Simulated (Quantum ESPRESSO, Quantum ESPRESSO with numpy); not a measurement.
## AlGa7N8 (alloy, x = 0.875, one random ordering in a cell of 16 atoms, cell built by hand): Seebeck coefficient, 300 K against p-type doping, fitted and tested on a withheld row

The structure was built from a prototype and need not be the compound's stable phase.

System: AlGa7N8 (alloy, x = 0.875, one random ordering in a cell of 16 atoms, cell built by hand), 7 Ga, 1 Al and 8 N in the cell, space group F-43m. Cell as run: a = 6.338, b = 6.338, c = 6.338 Å, angles 60.0, 60.0, 60.0°, 16 atoms.

Method: DFT PBEsol, scalar-relativistic, plane waves, GBRV ultrasoft pseudopotentials (Quantum ESPRESSO 7.5). Settings shared by all rows: cutoff 45 Ry. The valence top is 3-fold degenerate, so holes have several branches whose masses depend on direction. Spin–orbit coupling, left out here, would split a branch off, which lowers the hole density of states and the p-type Seebeck coefficient. Semilocal functionals usually give gaps that are too small, and light masses that are too light along with them. Spin–orbit coupling is left out, which can shift and split bands of the heavier elements.

Mean of the diagonal.

Computed values, one withheld:

| p-type doping (cm⁻³) | Seebeck coefficient, 300 K (μV/K) |
| --- | --- |
| 1.000e17 | 862.5 |
| 1.000e18 | 664.1 |
| 3.000e18 | ? |
| 1.000e19 | 466.1 |
| 3.000e19 | 372.3 |
| 1.000e20 | 271.2 |
| 3.000e20 | 181.4 |
| 1.000e21 | 91.9 |

Q: Fit the rows given and predict the Seebeck coefficient, 300 K at p-type doping = 3.000e18 cm⁻³.

**Law.** For a non-degenerate semiconductor the Seebeck coefficient moves by (k/e) ln 10 = 198 μV/K for each decade of carriers, a straight line in log10 n. Only rows with |S| over 200 μV/K (a picked bound, near the onset of degeneracy) and past any maximum of |S| are used. In symbols, S = c0 + c1 log10 n, with Seebeck coefficient, 300 K in μV/K.

**Fit.** Least squares on 5 rows: the means are 18.6954 for log10 n and 527.24 for the value; the sums about the means are Sxx = 5.76362 and Sxy = -1137.33. So c1 = Sxy/Sxx = -197.328 and c0 = 527.24 − c1 × 18.6954 = 4216.37.

| p-type doping (cm⁻³) | log10 n | computed | fit | computed − fit |
| --- | --- | --- | --- | --- |
| 1.000e17 | 17 | 862.5 | 861.79 | 0.71 |
| 1.000e18 | 18 | 664.1 | 664.47 | -0.37 |
| 1.000e19 | 19 | 466.1 | 467.14 | -1.04 |
| 3.000e19 | 19.477 | 372.3 | 373.01 | -0.71 |
| 1.000e20 | 20 | 271.2 | 269.81 | 1.39 |

The slope is -197 μV/K a decade, 99 % of the non-degenerate 198.

**Prediction.** At p-type doping = 3.000e18 cm⁻³, log10 n = 18.477, so the law predicts 570.34 μV/K. The computed value is 569.5 μV/K, 0.84 below the prediction (0.1 % of it). The row lies between fitted rows, so this is an interpolation. The miss is about equal to the rms residual of the fit, 0.91.

Measured cost of this study's runs, whether or not they are used above (Quantum ESPRESSO's pw.x, PBEsol, AlGa7N8, 16 atoms, cutoff 45 Ry), all on 4 MPI ranks of Intel Xeon Platinum 8259CL at 2.50GHz (Skylake/Cascade Lake), shared host:

| run | k-mesh | dense mesh | runs | wall time |
| --- | --- | --- | --- | --- |
| SCF | 4×4×4 | – | 1 | 49 s |
| cell relaxation | 6×6×6 | – | 1 | 8.5 min |
| SCF | 6×6×6 | – | 1 | 1.7 min |
| states at fixed density | 8×8×8 | 8×8×8 | 1 | 1.8 min |
| bands at fixed density | – | – | 2 | 3 to 5.8 min each |

Each time is that of one step. Some steps read the files of earlier runs, which need not all be listed here.

[Hosts, paths, dates, database ids (printed as entryN), source tags and the programs' standing remarks are cut or masked in the printed files.]
